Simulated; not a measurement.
# 1T-TaSe2 monolayer in a perpendicular field

What dipole does a perpendicular field induce in the 1T-TaSe2 monolayer? A positive field points along +c.

Main program and level: unnamed code; plane-wave DFT, PBE-D3(BJ), built-in PAW.

## Step 1: The structure

The cell holds 3 atoms: 2 Se and 1 Ta. Its edges and angles: a = 3.470 Å, b = 3.470 Å, c = 38.568 Å, α = 90.0°, β = 90.0°, γ = 120.0°. Vacuum lies along c.

## Step 2: Relaxation

The starting cell is a guess, so the in-plane lattice and the atoms are relaxed first, with the slab cut off from its images along the normal.

Input file input.yaml:

```yaml
crystal:
  lattice:
    - [3.47, 0.0, 0.0]
    - [-1.735, 3.0051081511, 0.0]
    - [0.0, 0.0, 38.5676871793]
  atoms:
    - { symbol: Se, position: [0.6666666667, 0.3333333333, 0.4511548727] }
    - { symbol: Ta, position: [0.0, 0.0, 0.5], spin: 1.0 }
    - { symbol: Se, position: [0.3333333333, 0.6666666667, 0.5488451273] }
  periodic: [true, true, false]
magnetization:
  spin_polarized: true
kpoints:
  mp_grid: { grid: [12, 12, 1] }
hamiltonian:
  xc: pbe
  dispersion: d3bj
scf:
  occupations: { method: fermi_dirac, width: 0.05 }
  convergence: { dr2_threshold: 1.0e-09 }
relax:
  f_tol: 0.004
  max_steps: 90
  cell: {}
output:
  write_potential: true
  write_density: true
  volumetric_format: npy
```

Command:

```
dft run input.yaml --threads 2 --pin off --max-ram 3072MiB --backend cpu --events-out ev --progress --plain --runs-dir out
```

Numbers of over 12 decimals in the logs are rounded to 6 here.

Output:

```text
Warning: relax.cell: scf.convergence.dr2_threshold = 1e-9 eV is looser than the 1.58270245258e-10 eV advised for a relaxation that steers and ends on the stress (1e-10 eV for each atom of the cell: 3, times the square of relax.cell.stress_2d_tol = 0.05 N/m over 13.8 Å (the atoms' height at the walk's start and 5 Å past either face), 3.632e-2 GPa, over a crystal's default 0.05). What an SCF threshold leaves in a stress goes as its square root, and in the free energy as the threshold itself, and one threshold admits the most on a small cell: [figures from the program's tests cut] Set scf.convergence.dr2_threshold to 1.58270245258e-10 eV or tighter. [rest of the remark cut]
Engine: dft, aarch64-unknown-linux-gnu
Pseudopotentials: kind: paw
Pseudopotential: Se, paw, valence charge 16, recommended cutoff 420 eV (normal), Se.paw
Pseudopotential: Ta, paw, valence charge 13, recommended cutoff 420 eV (normal), Ta.paw
Functional definition: PBE
  parameter kappa = 0.804
  parameter beta = 0.066725
  exchange = pbe_x(kappa = kappa, mu = beta*pi^2/3)
  correlation = pbe_c(beta = beta)
Crystal: 3 atoms, lattice volume = 402.173 Å³
Basis set: ecut = 420 eV, 7803 PW (Γ), exchange–correlation on 48×48×540 points (8 copies of the dense FFT grid, shifted against one another)
Bands: 28, of which v1, the nominal top of the filled ones, is band 23 counted from 1 (22 counted from 0)
Symmetry: 12 space group operations
Space group: P-3m1 (ITA 164), of the structure as read, at distance tolerance 7.4e-5 Å
Magnetic group: BNS 164.85 (UNI 1315), of the structure as read, at distance tolerance 7.4e-5 Å
k-points: 19 of 144
Non-local potential: Se, projectors of the file, l = 0: 2, l = 1: 2, l = 2: 3, l = 3: 1
Non-local potential: Ta, projectors of the file, l = 0: 3, l = 1: 2, l = 2: 2, l = 3: 1
PAW form: soft (Blöchl's): semilocal exchange-correlation on the pseudo side does not see the compensation charge
PAW one-centre angular grid: Se, 590 points (default); XC on 64 Gauss nodes
PAW one-centre angular grid: Ta, 590 points (default); XC on 64 Gauss nodes
Initial density: superposition of atomic densities (neutral atoms: chi_scale 0, normalization atom)
Starting moments: Σ|m| = 1 μB on 1 of 3 sites
Initial wavefunctions: pseudopotential atomic-orbital guess
Functional: x = pbe(κ = 0.804, μ = 0.219515), c = pbe(β = 0.066725)
iter 1 solved again at ethr=2.89e-3 eV; its pass at ethr=3.10e-3 eV (dr2=1.30e0 eV) is discarded
SCF iter   1: F=—  HF=-20873.403838 eV  |F-HF|=—  |Δ(HF+E_count)|=         —  Δρ=8.99e-3 (↑8.99e-3 ↓6.67e-3)  dr2=1.29e0  dr2_m=3.64e-2  M=0.471 μB ∫|m|=0.672 μB  β_m=0.30  ethr=2.89e-3  ⟨swp⟩=1.8  Hψ=8316  notcnv=0
Mixer restart at iter 1: flushing history
preconditioner: auto → LDOS  [metal: Δε(μ)=0.097 eV  Ē_g=8.305 eV  σ=0.050 eV  W_gap=0.45  n_scr=22 (ndim 8)  ℏωp=7.6 eV  f_vac=0.797  D(μ)=1.34/eV (n_scr^D=8)]
spin=Collinear: LDOS preconditioning applied to the charge; magnetization (m = ρ↑ − ρ↓) channel mixes plain (no charge-response kernel on spin).
SCF iter   2: F=—  HF=-20873.177051 eV  |F-HF|=—  |Δ(HF+E_count)|=   2.27e-1  Δρ=6.20e-3 (↑6.20e-3 ↓4.39e-3)  dr2=4.98e-1  dr2_m=2.09e-2  M=0.443 μB ∫|m|=0.620 μB  β_m=0.52  ethr=2.88e-3  ⟨swp⟩=2.8  Hψ=1591  notcnv=0
SCF iter   3: F=—  HF=-20873.101027 eV  |F-HF|=—  |Δ(HF+E_count)|=   7.60e-2  Δρ=1.72e-3 (↑1.72e-3 ↓1.42e-3)  dr2=1.63e-2  dr2_m=4.21e-3  M=0.347 μB ∫|m|=0.473 μB  β_m=0.58  ethr=1.11e-3  ⟨swp⟩=3.7  Hψ=2076  notcnv=0  defer=5
SCF iter   4: F=—  HF=-20873.130223 eV  |F-HF|=—  |Δ(HF+E_count)|=         —  Δρ=1.55e-3 (↑1.55e-3 ↓1.52e-3)  dr2=8.52e-4  dr2_m=8.29e-3  M=0.181 μB ∫|m|=0.256 μB  β_m=0.58  ethr=3.62e-5  ⟨swp⟩=3.0  Hψ=2141  notcnv=0  defer=12
SCF iter   5: F=—  HF=-20873.132200 eV  |F-HF|=—  |Δ(HF+E_count)|=   1.98e-3  Δρ=9.67e-4 (↑9.14e-4 ↓9.67e-4)  dr2=2.14e-4  dr2_m=3.20e-3  M=0.140 μB ∫|m|=0.191 μB  β_m=0.79  ethr=1.89e-6  ⟨swp⟩=3.3  Hψ=2267  notcnv=0  defer=12
SCF iter   6: F=—  HF=-20873.134643 eV  |F-HF|=—  |Δ(HF+E_count)|=   2.44e-3  Δρ=2.63e-4 (↑2.44e-4 ↓2.63e-4)  dr2=1.65e-5  dr2_m=2.34e-4  M=0.056 μB ∫|m|=0.069 μB  β_m=0.87  ethr=4.76e-7  ⟨swp⟩=4.0  Hψ=2678  notcnv=0  defer=12
SCF iter   7: F=—  HF=-20873.134973 eV  |F-HF|=—  |Δ(HF+E_count)|=   3.30e-4  Δρ=1.01e-4 (↑1.01e-4 ↓8.67e-5)  dr2=5.64e-6  dr2_m=3.17e-5  M=0.022 μB ∫|m|=0.025 μB  β_m=0.94  ethr=3.67e-8  ⟨swp⟩=4.7  Hψ=2801  notcnv=0  defer=12
SCF iter   8: F=—  HF=-20873.135031 eV  |F-HF|=—  |Δ(HF+E_count)|=   5.80e-5  Δρ=2.14e-5 (↑1.79e-5 ↓2.14e-5)  dr2=5.13e-6  dr2_m=1.06e-6  M=0.001 μB ∫|m|=0.002 μB  β_m=0.92  ethr=1.25e-8  ⟨swp⟩=4.1  Hψ=2656  notcnv=0  defer=12
SCF iter   9: F=—  HF=-20873.135032 eV  |F-HF|=—  |Δ(HF+E_count)|=   5.27e-7  Δρ=1.58e-5 (↑1.58e-5 ↓6.59e-6)  dr2=1.41e-6  dr2_m=4.07e-7  M=-0.002 μB ∫|m|=0.003 μB  β_m=0.85  ethr=1.14e-8  ⟨swp⟩=3.0  Hψ=2226  notcnv=0  defer=12
SCF iter  10: F=—  HF=-20873.135032 eV  |F-HF|=—  |Δ(HF+E_count)|=   4.62e-7  Δρ=2.28e-6 (↑2.28e-6 ↓1.62e-6)  dr2=1.40e-8  dr2_m=1.23e-8  M=-0.000 μB ∫|m|=0.000 μB  β_m=0.92  ethr=3.13e-9  ⟨swp⟩=3.2  Hψ=2012  notcnv=0  defer=12
SCF iter  11: F=—  HF=-20873.135032 eV  |F-HF|=—  |Δ(HF+E_count)|=   6.94e-8  Δρ=5.17e-7 (↑5.17e-7 ↓3.11e-7)  dr2=1.22e-9  dr2_m=4.66e-10  M=0.000 μB ∫|m|=0.000 μB  β_m=0.91  ethr=3.10e-11  ⟨swp⟩=3.8  Hψ=2486  notcnv=0  defer=12
SCF iter  12: F=—  HF=-20873.135032 eV  |F-HF|=—  |Δ(HF+E_count)|=   1.86e-9  Δρ=1.23e-7 (↑1.23e-7 ↓1.18e-7)  dr2=5.33e-11  dr2_m=4.36e-11  M=0.000 μB ∫|m|=0.000 μB  β_m=0.96  ethr=2.72e-12  ⟨swp⟩=3.2  Hψ=1960  notcnv=0  defer=12
SCF iter  13: F=-20873.135032 eV  HF=-20873.135032 eV  |F-HF|=2.84e-10  |Δ(HF+E_count)|=   1.62e-9  Δρ=2.05e-8 (↑2.05e-8 ↓2.02e-8)  dr2=4.30e-12  dr2_m=1.04e-12  M=0.000 μB ∫|m|=0.000 μB  ethr=1.00e-12  ⟨swp⟩=8.1  Hψ=6839  notcnv=0
WARN: the starting moments were not kept: the SCF closed with an absolute magnetisation of 7.2e-6 μB, where they sum to 1 μB in size (1 site). That is at most 0.1 of that sum. Measured as dr2_m measures the in/out step, that magnetisation stands 7.0e-12 eV from none, at or under the dr2_threshold of 1.0e-9 eV: it is no larger than a step whose dr2_m would equal this threshold. The system may hold no moment; this SCF  [...]
SCF 1 converged in 13 iterations: F = -20873.135032 eV  dr2 = 4.30e-12
  greatest PAW one-centre occupation: 1.000 electrons in one spin orbital (limit 2), on the Se atom at site 2 (counted from 0), in its partial waves of l = 2
[...]
SCF iter   7: F=—  HF=-20873.726768 eV  |F-HF|=—  |Δ(HF+E_count)|=   2.80e-8  Δρ=2.82e-7 (↑2.82e-7 ↓2.50e-7)  dr2=1.66e-9  dr2_m=2.31e-11  M=-0.000 μB ∫|m|=0.000 μB  β_m=0.70  ethr=1.40e-11  ⟨swp⟩=3.7  Hψ=2439  notcnv=0
SCF iter   8: F=-20873.726768 eV  HF=-20873.726768 eV  |F-HF|=4.31e-9  |Δ(HF+E_count)|=   1.34e-8  Δρ=9.40e-8 (↑9.40e-8 ↓8.72e-8)  dr2=5.45e-11  dr2_m=5.17e-12  M=-0.000 μB ∫|m|=0.000 μB  ethr=2.22e-12  ⟨swp⟩=8.4  Hψ=7450  notcnv=0
the starting moments were not kept: the SCF closed with an absolute magnetisation of 1.2e-5 μB, where they sum to 1 μB in size (1 site). That is at most 0.1 of that sum. Measured as dr2_m measures the in/out step, that magnetisation stands 1.7e-11 eV from none, at or under the dr2_threshold of 1.0e-9 eV: it is no larger than a step whose dr2_m would equal this threshold.
SCF 3 converged in 8 iterations: F = -20873.726768 eV  dr2 = 5.45e-11
relax step   3: F+E_penalty+E_count = -20873.72676768 eV  Δ(F+E_penalty+E_count) = -5.411e-3 eV  max|allowed force component| = 8.329e-2 eV/Å  Δτ_max = 0.0276 Å  P = +0.290 N/m  Ω = 398.244 Å³  energy of the carried Pulay correction = +8.691e-5 eV  fix = [c, alpha, beta]  reactions: c +0.000 N/m  (8 SCF iters, accepted)
[...]
relax step   4: F+E_penalty+E_count = -20873.72730380 eV  Δ(F+E_penalty+E_count) = -5.361e-4 eV  max|allowed force component| = 1.811e-3 eV/Å  Δτ_max = 0.0052 Å  P = +0.018 N/m  Ω = 398.747 Å³  energy of the carried Pulay correction = +7.573e-5 eV  fix = [c, alpha, beta]  reactions: c +0.000 N/m  (7 SCF iters, accepted)
Initial wavefunctions: pseudopotential atomic-orbital guess (no wavefunctions were taken with the density)
iter 1 solved again at ethr=2.30e-7 eV; its pass at ethr=3.10e-3 eV (dr2=1.03e-4 eV) is discarded
SCF iter   1: F=—  HF=-20873.727205 eV  |F-HF|=—  |Δ(HF+E_count)|=         —  Δρ=1.99e-6 (↑1.96e-6 ↓1.99e-6)  dr2=7.93e-9  dr2_m=7.58e-11  M=-0.000 μB ∫|m|=0.000 μB  β_m=0.65  ethr=2.30e-7  ⟨swp⟩=7.5  Hψ=11358  notcnv=0
eigensolver tolerance schedule: the retry pair's looser diagonalisation over-reported the residual by 13044.96 of it (diagonalisation noise at 29.69 of the residual, at the tolerance the schedule requests for it); recorded, not acted on — ethr = c·dr2/N_el stays at c = 1.0e-1
preconditioner: auto → LDOS  [metal: Δε(μ)=0.087 eV  Ē_g=8.762 eV  σ=0.050 eV  W_gap=0.39  n_scr=18 (ndim 8)  ℏωp=7.7 eV  f_vac=0.813  D(μ)=1.73/eV (n_scr^D=10)]
spin=Collinear: LDOS preconditioning applied to the charge; magnetization (m = ρ↑ − ρ↓) channel mixes plain (no charge-response kernel on spin).
SCF iter   2: F=—  HF=-20873.727219 eV  |F-HF|=—  |Δ(HF+E_count)|=   1.38e-5  Δρ=7.57e-7 (↑7.44e-7 ↓7.57e-7)  dr2=1.90e-9  dr2_m=3.78e-11  M=-0.000 μB ∫|m|=0.000 μB  β_m=0.50  ethr=1.76e-11  ⟨swp⟩=6.2  Hψ=3787  notcnv=0
SCF iter   3: F=—  HF=-20873.727219 eV  |F-HF|=—  |Δ(HF+E_count)|=   1.36e-9  Δρ=3.76e-7 (↑3.60e-7 ↓3.76e-7)  dr2=3.06e-10  dr2_m=2.18e-11  M=-0.000 μB ∫|m|=0.000 μB  β_m=0.65  ethr=4.22e-12  ⟨swp⟩=2.8  Hψ=2328  notcnv=0
SCF iter   4: F=-20873.727219 eV  HF=-20873.727219 eV  |F-HF|=4.37e-10  |Δ(HF+E_count)|=  8.73e-10  Δρ=5.94e-8 (↑5.94e-8 ↓3.83e-8)  dr2=1.27e-11  dr2_m=3.84e-12  M=-0.000 μB ∫|m|=0.000 μB  ethr=1.00e-12  ⟨swp⟩=14.0  Hψ=8041  notcnv=0
the starting moments were not kept: the SCF closed with an absolute magnetisation of 1.0e-5 μB, where they sum to 1 μB in size (1 site). That is at most 0.1 of that sum. Measured as dr2_m measures the in/out step, that magnetisation stands 1.3e-11 eV from none, at or under the dr2_threshold of 1.0e-9 eV: it is no larger than a step whose dr2_m would equal this threshold.
SCF 5 converged in 4 iterations: F = -20873.727219 eV  dr2 = 1.27e-11
relax step   5: F+E_penalty+E_count = -20873.72721903 eV  Δ(F+E_penalty+E_count) = +8.477e-5 eV  max|allowed force component| = 1.778e-3 eV/Å  Δτ_max = 0.0000 Å  P = +0.021 N/m  Ω = 398.747 Å³  fix = [c, alpha, beta]  reactions: c +0.000 N/m  stress off target by 2.05e-2 N/m on what of the cell is left free  SCF on the basis re-selected at this cell (its energy is not comparable with the rows above)  (4 SCF iters)
basis re-selected at this cell: Δ(F+E_penalty+E_count) = +8.477e-5 eV, ΔP = +0.002 N/m vs the last step (what re-selecting the basis moved, of the pressure what is left beyond the Pulay correction that the steps carried, after the strain that the cell walked since its last selection, with what the two solves' SCF thresholds leave and, on support functions, any second-order correction that the steps lacked; it is no m [...]
WARN: The input density's exchange-correlation potential varies sharply where the density is thin. Do not read a vacuum level from v_tot or v_xc, or from such a field of the output density. On a cell that repeats whose density bears no net charge and no dipole along the vacuum's axis use v_es (v_loc + v_h of the components); under efield.dipole_correction with no amplitude use v_es + v_field, which holds any external [...]
SCF converged after 4 iterations
Magnetization: -0.0000 μB (22.5000 up, 22.5000 down)
Absolute magnetization: 0.0000 μB (∫|ρ↑−ρ↓|, with the PAW one-centre terms)
Spin contamination: 0.0000 ħ² per cell (⟨S²⟩ above its minimum at these occupations)
Per-site moments (μB) at R_I (Å): [(5.918835315662414e-7, 1.071818), (-4.905664938594219e-6, 1.071818), (5.91883531602585e-7, 1.071818)]
Free energy (F): -20873.727219 eV
Harris-Foulkes:  -20873.727219 eV  (|F-HF|=4.37e-10)
Internal energy: -20873.713198 eV  (E = F + TS)
E sigma→0 (E₀):  -20873.720209 eV
Entropy (-TS):   -0.014021 eV (-4.674 meV/atom)
Fermi energy:    -4.629797 eV
--- Per-component energies (eV) ---
  E_band       = -1610.825872
  E_kinetic    = 603.306154
  E_local      = -145908.159310  (includes V_loc(G=0)·N_el)
  E_nonlocal   = -1177.311983
  E_hartree    = 72473.641494
  E_xc         = -427.410240
  E_vxc        = -401.072784  (∫ρ·V_xc dr)
  E_paw        = -12219.020740  (= ΣΔE_a)
  E_vpaw       = 325.130128  (= ΣTr[D̂ρ^β])
  E_aug_tail   = -0.001005  (compensation charges beyond the density's cutoff)
  E_ewald      = 65782.182420
  E_disp       = -0.939988  (pairwise vdW)
  E_smearing   = -0.014021  (= −TS)
  E_closure    = -0.000000  (closes the sum)
  Σ components = -20873.727219   (vs F -20873.727219, Δ=0.00e0)
--- Forces (eV/Å), atoms counted from 1 ---
  atom   1  Se    -0.00000000     0.00000000     0.00177754
  atom   2  Ta     0.00000000     0.00000000     0.00000000
  atom   3  Se     0.00000000    -0.00000000    -0.00177754
  max |Σ_I F_I| component: 1.16e-18 eV/Å
--- 2D stress c σ (N/m, compression-positive) ---
        0.020510      -0.000000       0.000000
       -0.000000       0.020510       0.000000
        0.000000       0.000000       0.000000
  P = ½ c Tr σ = 0.0205 N/m
--- Band table (eV; the first three rows and the last of 38) ---
  k-point 0 ↑: bands = [... 19 lower, -7.1658, -4.6473, -4.6473, -4.5599, -4.3979, -4.3979, -0.8149, -0.6501, ... 1 higher]
  k-point 1 ↑: bands = [... 19 lower, -6.8088, -5.6777, -5.2171, -4.5606, -3.9173, -3.8352, -1.1427, -0.6980, ... 1 higher]
  k-point 2 ↑: bands = [... 19 lower, -7.1061, -6.5112, -5.7694, -4.7736, -3.5617, -3.3028, -1.6312, -0.7343, ... 1 higher]
  k-point 18 ↓: bands = [... 19 lower, -8.0087, -8.0066, -8.0066, -3.1703, -3.1703, -3.1508, -0.5836, -0.5836, ... 1 higher]
  the weakly bound empty levels are not read free of the cell's end (no_gap_told)
--- Relaxed structure (4 steps of the walk, 4 accepted, 1 SCFs on fresh bases) ---
  F+E_penalty+E_count = -20873.72721903 eV   max|allowed force component| = 1.778e-3 eV/Å   (the final SCF, on the basis selected at the relaxed cell)
  cell:  # Å, volume = 398.7473 Å³
    - [3.455188, 0.0, 0]
    - [-1.727594, 2.992281, 0]
    - [0, 0, 38.5676871793]
  atoms:
    - { symbol: Se, position: [0.666667, 0.333333, 0.456831] }
    - { symbol: Ta, position: [0, 0, 0.5] }
    - { symbol: Se, position: [0.333333, 0.666667, 0.543169] }
```

The job ended after 2.3 min (2 threads of Arm Neoverse N1, shared host; peak memory 0.82 GiB; 4.5 min of CPU time).

Relaxation path:

| step | energy less that of the first step (eV) | largest force component (eV/Å) | volume (Å³) |
| --- | --- | --- | --- |
| 1 | 0.0000 | 2.3694 | 402.17 |
| 2 | -0.5863 | 0.2781 | 398.01 |
| 3 | -0.5917 | 0.0833 | 398.24 |
| 4 | -0.5923 | 0.0018 | 398.75 |
| 5* | -0.5922 | 0.0018 | 398.75 |

Relaxation steps marked * repeat the geometry before them on a plane-wave basis chosen anew for their cell, so energy and pressure can jump there.

The run keeps the 12 symmetry operations that it works with, so distortions that break them were not tested.

```csv
cell as run,before,after,change
a (Å),3.470,3.455,-0.4 %
b (Å),3.470,3.455,-0.4 %
```

The atoms that moved most (Å, along periodic axes as changes of fractional coordinates times the final cell, across vacuum about the mean position):

```csv
atom,dx,dy,dz,length
Se1,0.000,0.000,0.219,0.219
Se3,0.000,0.000,-0.219,0.219
```

The relaxed structure:

```cif
data_structure
_symmetry_space_group_name_H-M 'P 1'
_symmetry_Int_Tables_number 1
_cell_length_a 3.4552
_cell_length_b 3.4552
_cell_length_c 38.5677
_cell_angle_alpha 90.000
_cell_angle_beta 90.000
_cell_angle_gamma 120.000
_cell_volume 398.75
loop_
_atom_site_label
_atom_site_type_symbol
_atom_site_fract_x
_atom_site_fract_y
_atom_site_fract_z
_atom_site_occupancy
Se1 Se 0.66667 0.33333 0.45683 1
Ta2 Ta 0.00000 0.00000 0.50000 1
Se3 Se 0.33333 0.66667 0.54317 1
```

Numbers from this step:

* energy at zero smearing: -20873.7202 eV

The lattice constant a goes from 3.470 to 3.455 Å.

[end of part 1 of 2]

[Logs are printed without paths, hosts, clocks, repeated set-up lines and the standing remarks that a program may print on its own settings, such as how far it seeks lower states.]

[Hosts, paths, dates, database ids (printed as entryN), source tags and the programs' standing remarks are cut or masked in the printed files.]

[Maps of the electrostatic potential energy from the program leave out the sawtooth potential of an applied field or a dipole correction, so their vacuum need not be flat; planar profiles and work functions include it.]
